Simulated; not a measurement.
# Structural relaxation of random alloy of the zinc-blende GaP-GaAs line, x = 0.875 (64 atoms), part 2 of 3

How does random alloy of the zinc-blende GaP-GaAs line, x = 0.875 (64 atoms) relax, and what do bonds, charges and levels look like afterwards?

Kohn-Sham DFT, PBE, PAW (set soft_2), plane waves.

The cell: 32 Ga, 28 As and 4 P. The host structure and its lattice constant were typed by rule, without a check against the phase diagram. Only the Γ point is sampled in the main run, in a cell whose shortest periodic width is 11 Å.

So far. Step 3 (Cell and atoms relaxed): The relaxation changed the energy by -9.28 meV/atom, and atoms moved by 0.049 Å r.m.s., 0.10 Å at most.

## Step 5: Single point at the relaxed geometry

One more single point at the end of the walk gives the fuller output and checks the residual forces.

The input, input.yaml:

```yaml
crystal:
  lattice:
    - [11.43393, 0.00029, -0.00017]
    - [0.00029, 11.43492, 0.00013]
    - [-0.00017, 0.00013, 11.43425]
  atoms:
    - { symbol: Ga, position: [0.99993, 0.00081, 0.00057] }
    - { symbol: As, position: [0.1262, 0.12623, 0.12719] }
    - { symbol: Ga, position: [0.00304, 0.25338, 0.2539] }
    - { symbol: P, position: [0.12637, 0.37381, 0.37507] }
    [... 54 atom lines left out ...]
    - { symbol: Ga, position: [0.5001, 0.7515, 0.75008] }
    - { symbol: As, position: [0.625, 0.87756, 0.87505] }
    - { symbol: Ga, position: [0.7506, 0.49948, 0.75003] }
    - { symbol: As, position: [0.87506, 0.62513, 0.87504] }
    - { symbol: Ga, position: [0.75014, 0.75083, 0.49963] }
    - { symbol: As, position: [0.87402, 0.87652, 0.62495] }
kpoints:
  mp_grid: { grid: [1, 1, 1] }
hamiltonian:
  xc: pbe
scf:
  occupations: { method: fermi_dirac, width: 0.025 }
output:
  forces: true
  stress: true
  populations: true
  dos:
    method: { smearing: { sigma: 0.08 } }
    de: 0.05
    projected: { site_lists: { As: [As], Ga: [Ga], P: [P] } }
  eigenvalues: true
  write_density: true
  write_potential: true
  volumetric_format: npy
```

Run with:

```
dft run input.yaml --threads 4 --pin off --max-ram 8192MiB --backend cpu --events-out ev --progress --plain --runs-dir out
```

Numbers of over 12 decimals in the logs are rounded to 6 here.

Output:

```text
[...]
Crystal: 64 atoms, lattice volume = 1494.983 Å³
Basis set: ecut = 420 eV, 29279 PW (Γ), exchange–correlation on 160×160×160 points (8 copies of the dense FFT grid, shifted against one another)
Bands: 514, of which v1, the nominal top of the filled ones, is band 428 counted from 1 (427 counted from 0)
Symmetry: 1 space group operations
[...]
k-points: 1
[...]
SCF iter   1: F=—  HF=-260068.101199 eV  |F-HF|=—  |Δ(HF+E_count)|=         —  Δρ=1.88e-3  dr2=3.11e-2  ethr=1.77e-3  ⟨swp⟩=7.0  Hψ=1762  notcnv=0  defer=21
[...]
SCF iter   9: F=-260068.070965 eV  HF=-260068.070965 eV  |F-HF|=3.20e-9  |Δ(HF+E_count)|=   4.11e-8  Δρ=7.59e-7  dr2=8.99e-9  ethr=1.17e-11  ⟨swp⟩=7.0  Hψ=3089  notcnv=0
SCF 1 converged in 9 iterations: F = -260068.070965 eV  dr2 = 8.99e-9
[...]
SCF converged after 9 iterations
Free energy (F): -260068.070965 eV
[...]
Internal energy: -260068.067837 eV  (E = F + TS)
E sigma→0 (E₀):  -260068.069401 eV
Entropy (-TS):   -0.003127 eV (-0.049 meV/atom)
Fermi energy:    7.664188 eV
[...]
--- Forces (eV/Å), atoms counted from 1 ---
  atom   1  Ga    -0.00031339    -0.00056643    -0.00157054
  atom   2  As     0.00038093    -0.00003410     0.00032558
  atom   3  Ga    -0.00094205     0.00229956    -0.00107214
  atom   4  P     -0.00048479    -0.00149361    -0.00024789
  atom   5  Ga     0.00016264    -0.00132646     0.00166781
  atom   6  P      0.00094022    -0.00129148    -0.00056389
  atom   7  Ga    -0.00139811     0.00098298    -0.00037016
  atom   8  As     0.00096764    -0.00201473     0.00089018
  atom   9  Ga    -0.00008980    -0.00161041     0.00070729
  atom  10  As     0.00143538     0.00013315    -0.00042103
  atom  11  Ga    -0.00006207     0.00114616     0.00138311
  atom  12  As     0.00087680    -0.00174213     0.00032934
  atom  13  Ga    -0.00100579    -0.00001935    -0.00002842
  atom  14  As    -0.00034054    -0.00033742    -0.00078975
[...]
atom  63  Ga     0.00035644     0.00069069    -0.00162000
  atom  64  As    -0.00033612     0.00186442    -0.00068852
  max |Σ_I F_I| component: 7.66e-7 eV/Å
--- Stress (GPa, compression-positive) ---
        0.002317      -0.000811       0.001092
       -0.000811       0.001542      -0.000580
        0.001092      -0.000580       0.002303
  P = ⅓ Tr σ = 0.0021 GPa (0.021 kbar)
--- Band table (eV) ---
[...]
--- Löwdin populations: 64 sites ---
  site symbol       q [e]
     0     Ga     12.9159
     1     As     15.0464
     2     Ga     12.9166
[...]
63     As     15.0443
  spilling = 0.001493 (of n_electrons = 856.000000)
```

The job ended after 23 s (4 threads of Intel Xeon Platinum 8488C (Sapphire Rapids), shared host; peak memory 2.4 GiB; 85 s of CPU time).

The run gave:

```yaml
free_energy: -260068.0710 eV
free_energy_per_atom: -4063.5636 eV/atom
scf_cycles: 9
pressure: 0.002054 GPa
r_m_s_force_component: 0.00099 eV/Å
longest_force: 0.00324 eV/Å
fermi_energy: 7.664 eV
spacing_of_highest_filled_and_lowest_empty_level: 0.2942 eV
spilling_of_the_projection: 0.001493
```

Löwdin charges by element (they lack the spilled electrons, 0.020 e an atom on average):

| element | coordination | atoms | mean charge (e) | spread | least | most |
| --- | --- | --- | --- | --- | --- | --- |
| As | all | 28 | -0.0452 | 9.0e-4 | -0.0468 | -0.0434 |
| Ga | all | 32 | 0.0834 | 0.0021 | 0.0796 | 0.0877 |
| P | all | 4 | -0.0315 | 8.0e-4 | -0.0329 | -0.0307 |

Density of states as counts of states in windows of 1 eV (from the Fermi level), total and the larger projections:

| from (eV) | to (eV) | total | As p | Ga p | Ga s | P p | As s |
| --- | --- | --- | --- | --- | --- | --- | --- |
| -10 | -9 | 1.4 | 0.0 | 0.4 | 0.0 | 0.0 | 0.4 |
| -9 | -7 | 0.0 | 0.0 | 0.0 | 0.0 | 0.0 | 0.0 |
| -7 | -6 | 26.0 | 9.5 | 1.5 | 12.9 | 1.6 | 0.2 |
| -6 | -5 | 24.0 | 8.4 | 2.1 | 9.2 | 1.3 | 2.3 |
| -5 | -4 | 12.0 | 4.2 | 0.3 | 4.1 | 0.8 | 2.0 |
| -4 | -3 | 48.0 | 24.3 | 17.9 | 1.1 | 3.9 | 0.3 |
| -3 | -2 | 12.0 | 6.8 | 4.1 | 0.0 | 1.0 | 0.0 |
| -2 | -1 | 64.0 | 40.4 | 17.7 | 0.0 | 5.2 | 0.0 |
| -1 | 0 | 6.0 | 4.6 | 0.7 | 0.0 | 0.5 | 0.0 |
| 0 | 1 | 10.0 | 0.8 | 2.0 | 4.1 | 0.1 | 2.3 |
| 1 | 2 | 24.0 | 4.9 | 9.0 | 5.2 | 0.7 | 1.6 |
| 2 | 3 | 29.9 | 6.9 | 10.0 | 6.2 | 1.0 | 3.1 |
| 3 | 4 | 12.2 | 1.9 | 6.8 | 0.8 | 0.3 | 0.9 |
| 4 | 5 | 40.3 | 12.2 | 15.2 | 4.4 | 1.9 | 0.1 |

Between -26 and -10 eV lie 383 more states.

The stored curve holds about 576 of the 856 electrons; the rest, give or take the few that broadening carries across the Fermi level, lie in deeper levels below its range.

The levels nearest the highest filled one (over half full), pooled over k-points and spins:

| level less the highest filled one (eV) | occupation |
| --- | --- |
| -1.03 | 2 |
| -1.02 | 2 |
| -1.02 | 2 |
| -0.0055 | 2.00 |
| -0.0049 | 2.00 |
| 0 | 2.00 |
| 0.294 | 0.009 |
| 0.909 | 0 |
| 0.915 | 0 |
| 0.917 | 0 |
| 0.921 | 0 |
| 1.49 | 0 |

Valence density in the ac plane at fractional y = 0.125, with atoms of As and P within 0.2 Å of it. It is the smooth field of the valence electrons, not physical close to the nuclei.

Ten steps, logarithmic in the rise over the least value, from '0' (0 e/Å³) to '9' (23 e/Å³), each cell a mean:
```
00000000011121110000000001122111
00000000113564210000000011355421
00000000124897410000000012599731
00000000124786310000000012488631
00000000012343210000000011233211
00000000001111100000000001111110
01111111000000000111111100000000
11355421000000001122222100000000
12589731000000001221122100000000
12489631000000001222122100000000
11234321000000001122221100000000
01111110000000000111111000000000
00000000011111110000000001122111
00000000112222210000000011355421
00000000122112210000000012599731
00000000122222210000000012488631
00000000012222210000000011233311
00000000001111100000000001111110
01122111000000000111111100000000
11356421000000001122222100000000
12589731000000001221122100000000
12478631000000001222222100000000
01233211000000001122221100000000
00111110000000000111111000000000
```
Columns run along a (11.4 Å), rows up along c (11.4 Å). Atoms in or near the plane, at fractional coordinates: As at (0.13, 0.13), P at (0.38, 0.38), As at (0.13, 0.62), As at (0.38, 0.88), P at (0.62, 0.13), As at (0.87, 0.38), P at (0.62, 0.62), As at (0.87, 0.88).

Electrostatic potential energy in the ac plane at fractional y = 0.125, with atoms of As and P within 0.2 Å of it. With pseudopotentials it is smooth inside the atoms' cores, unlike the true potential.

Ten even steps from '_' (-30 eV) to '@' (11 eV), each cell a mean:
```
@@@@@@@@@@@@@@@@@@@@%%####%%@@@@@@@@@@@@@@@@@@@@@@@@%%####%%@@@@
@@@@@@@@@@@@@@@@@@%%******++**%%@@@@@@@@@@@@@@@@@@%%++****++##@@
@@@@@@@@@@@@@@@@@@##++@@@@%%++%%@@@@@@@@@@@@@@@@@@****@@@@%%++%%
@@@@@@@@@@@@@@@@@@##++%%@@##++%%@@@@@@@@@@@@@@@@@@##++%%@@**++%%
@@@@@@@@@@@@@@@@@@%%##++++**##@@@@@@@@@@@@@@@@@@@@%%##++++**%%@@
@@@@@@@@@@@@@@@@@@@@@@@@@@@@@@@@@@@@@@@@@@@@@@@@@@@@@@@@@@@@@@@@
@@@@%%%%##%%@@@@@@@@@@@@@@@@@@@@@@@@@@%%%%%%@@@@@@@@@@@@@@@@@@@@
@@%%**++**++##@@@@@@@@@@@@@@@@@@@@%%++::..--##@@@@@@@@@@@@@@@@@@
@@##++@@@@%%++%%@@@@@@@@@@@@@@@@@@##..______++%%@@@@@@@@@@@@@@@@
@@##++%%@@##++%%@@@@@@@@@@@@@@@@@@##::______++%%@@@@@@@@@@@@@@@@
@@%%##++++**##@@@@@@@@@@@@@@@@@@@@%%##++==**%%@@@@@@@@@@@@@@@@@@
@@@@@@@@%%@@@@@@@@@@@@@@@@@@@@@@@@@@@@@@@@@@@@@@@@@@@@@@@@@@@@@@
@@@@@@@@@@@@@@@@@@@@@@%%%%%%@@@@@@@@@@@@@@@@@@@@@@@@%%####%%@@@@
@@@@@@@@@@@@@@@@@@%%**::..--##@@@@@@@@@@@@@@@@@@@@%%++****++##@@
@@@@@@@@@@@@@@@@@@##::______==%%@@@@@@@@@@@@@@@@@@**++@@@@%%++%%
@@@@@@@@@@@@@@@@@@%%--______++%%@@@@@@@@@@@@@@@@@@##++%%@@##++%%
@@@@@@@@@@@@@@@@@@@@##++==**%%@@@@@@@@@@@@@@@@@@@@%%##++++**%%@@
@@@@@@@@@@@@@@@@@@@@@@@@@@@@@@@@@@@@@@@@@@@@@@@@@@@@@@@@@@@@@@@@
@@@@%%####%%@@@@@@@@@@@@@@@@@@@@@@@@%%%%%%%%@@@@@@@@@@@@@@@@@@@@
@@%%++****++**%%@@@@@@@@@@@@@@@@@@%%++::..--##@@@@@@@@@@@@@@@@@@
@@##**@@@@%%++%%@@@@@@@@@@@@@@@@@@##..______==%%@@@@@@@@@@@@@@@@
@@##++%%@@##++%%@@@@@@@@@@@@@@@@@@##::______**%%@@@@@@@@@@@@@@@@
@@%%##**++**%%@@@@@@@@@@@@@@@@@@@@@@##++==**%%@@@@@@@@@@@@@@@@@@
@@@@@@@@@@@@@@@@@@@@@@@@@@@@@@@@@@@@@@@@@@@@@@@@@@@@@@@@@@@@@@@@
```
Columns run along a (11.4 Å; values clipped at the 3rd and 97th percentile), rows up along c (11.4 Å). Atoms in or near the plane, at fractional coordinates: As at (0.13, 0.13), P at (0.38, 0.38), As at (0.13, 0.62), As at (0.38, 0.88), P at (0.62, 0.13), As at (0.87, 0.38), P at (0.62, 0.62), As at (0.87, 0.88).

Mean Löwdin charges: As -0.05, Ga +0.08, P -0.03 e. Charges this small depend on the projection, at times even in sign. Just under the Fermi level the largest share is As p (78 % of the projected weight), just over it Ga s (59 % of the projected weight).

The surroundings of Ga45, picked at random, nearest first, numbered as they follow in the input and with coordinates relative to it.

| atom | x | y | z | distance (Å) | bonds | Löwdin charge (e) |
| --- | --- | --- | --- | --- | --- | --- |
| Ga45 | 0.00 | 0.00 | 0.00 | 0.00 | 4 | 0.09 |
| P42 | -1.40 | 1.39 | -1.40 | 2.42 | 4 | -0.03 |
| As60 | -1.39 | -1.44 | 1.47 | 2.48 | 4 | -0.05 |
| As64 | 1.46 | -1.45 | -1.39 | 2.49 | 4 | -0.04 |
| As46 | 1.45 | 1.39 | 1.47 | 2.49 | 4 | -0.05 |
| Ga43 | -2.78 | 2.78 | 0.00 | 3.93 | 4 | 0.08 |
| Ga47 | 0.01 | 2.78 | -2.78 | 3.93 | 4 | 0.08 |
| Ga41 | -2.82 | 0.04 | -2.82 | 3.99 | 4 | 0.09 |
| Ga59 | -2.81 | -2.88 | 0.04 | 4.03 | 4 | 0.08 |
| Ga63 | 0.05 | -2.89 | -2.82 | 4.04 | 4 | 0.08 |

The column of bonds counts only the pairs Ga-As within 2.88 Å, Ga-P within 2.83 Å; other neighbours, such as metal atoms beside each other in a compound, aren't counted, and periodic images can show an atom twice.

## Step 6: K-mesh 2×2×2

A denser mesh tests the sampling of the Brillouin zone.

Changes to input.yaml since step 5:

```diff
@@ -8,3 +8,3 @@
 kpoints:
-  mp_grid: { grid: [1, 1, 1] }
+  mp_grid: { grid: [2, 2, 2] }
 hamiltonian:
@@ -22,4 +22 @@
   eigenvalues: true
-  write_density: true
-  write_potential: true
-  volumetric_format: npy
```

Output:

```text
[...]
Crystal: 64 atoms, lattice volume = 1494.983 Å³
Basis set: ecut = 420 eV, 29279 PW (Γ), exchange–correlation on 160×160×160 points (8 copies of the dense FFT grid, shifted against one another)
Bands: 514, of which v1, the nominal top of the filled ones, is band 428 counted from 1 (427 counted from 0)
Symmetry: 1 space group operations
[...]
k-points: 8
[...]
SCF iter   1: F=—  HF=-260074.001391 eV  |F-HF|=—  |Δ(HF+E_count)|=         —  Δρ=1.70e-3  dr2=7.81e-2  ethr=1.77e-3  ⟨swp⟩=6.5  Hψ=15218  notcnv=0  defer=58
[...]
SCF iter   7: F=—  HF=-260073.952774 eV  |F-HF|=—  |Δ(HF+E_count)|=   2.93e-6  Δρ=6.41e-6  dr2=8.37e-7  ethr=1.38e-9  ⟨swp⟩=3.0  Hψ=6781  notcnv=0  defer=585
SCF iter   8: F=-260073.952775 eV  HF=-260073.952775 eV  |F-HF|=1.02e-8  |Δ(HF+E_count)|=   1.71e-6  Δρ=1.46e-6  dr2=3.92e-8  ethr=1.17e-11  ⟨swp⟩=10.4  Hψ=24650  notcnv=0
SCF 1 converged in 8 iterations: F = -260073.952775 eV  dr2 = 3.92e-8
[...]
SCF converged after 8 iterations
Free energy (F): -260073.952775 eV
[...]
Internal energy: -260073.952471 eV  (E = F + TS)
E sigma→0 (E₀):  -260073.952623 eV
Entropy (-TS):   -0.000304 eV (-0.005 meV/atom)
Fermi energy:    7.621604 eV
[...]
Σ components = -260073.952775   (vs F -260073.952775, Δ=0.00e0)
--- Forces (eV/Å), atoms counted from 1 ---
  atom   1  Ga     0.00229377     0.00241730    -0.00079939
  atom   2  As    -0.00232432    -0.00377214    -0.00681069
  atom   3  Ga     0.01327197     0.01788618     0.01559193
  atom   4  P     -0.00415290     0.00354005    -0.00135586
[...]
atom  64  As     0.00648417     0.00057994     0.00415161
  max |Σ_I F_I| component: 4.03e-6 eV/Å
--- Stress (GPa, compression-positive) ---
       -0.136539      -0.001107       0.001166
       -0.001107      -0.134781      -0.000689
        0.001166      -0.000689      -0.134598
  P = ⅓ Tr σ = -0.1353 GPa (-1.353 kbar)
--- Band table (eV; the first three rows and the last of 8) ---
[...]
--- Löwdin populations: 64 sites ---
  site symbol       q [e]
     0     Ga     12.9409
     1     As     15.0196
     2     Ga     12.9411
[...]
63     As     15.0178
  spilling = 0.001541 (of n_electrons = 856.000000)
```

The job ended after 3.2 min (4 threads; peak memory 5.9 GiB; 12 min of CPU time).

The program notes that it cut back its work space to fit the memory limit.

Geometry and reference: those of the single point at the relaxed geometry.

Forces differ from those of the single point at the relaxed geometry by 7.9 meV/Å r.m.s.; the energy by -92 meV/atom, the pressure by -0.14 GPa and the gap by +0.015 eV. It took 3.2 min and 8 cycles; the reference's time can't be set against it, since the two runs asked for unlike analyses.

(Continued in part 3 of 3.)

[Logs are printed without paths, hosts, clocks, repeated set-up lines and the standing remarks that a program may print on its own settings, such as how far it seeks lower states.]

[Hosts, paths, dates, database ids (printed as entryN), source tags and the programs' standing remarks are cut or masked in the printed files.]
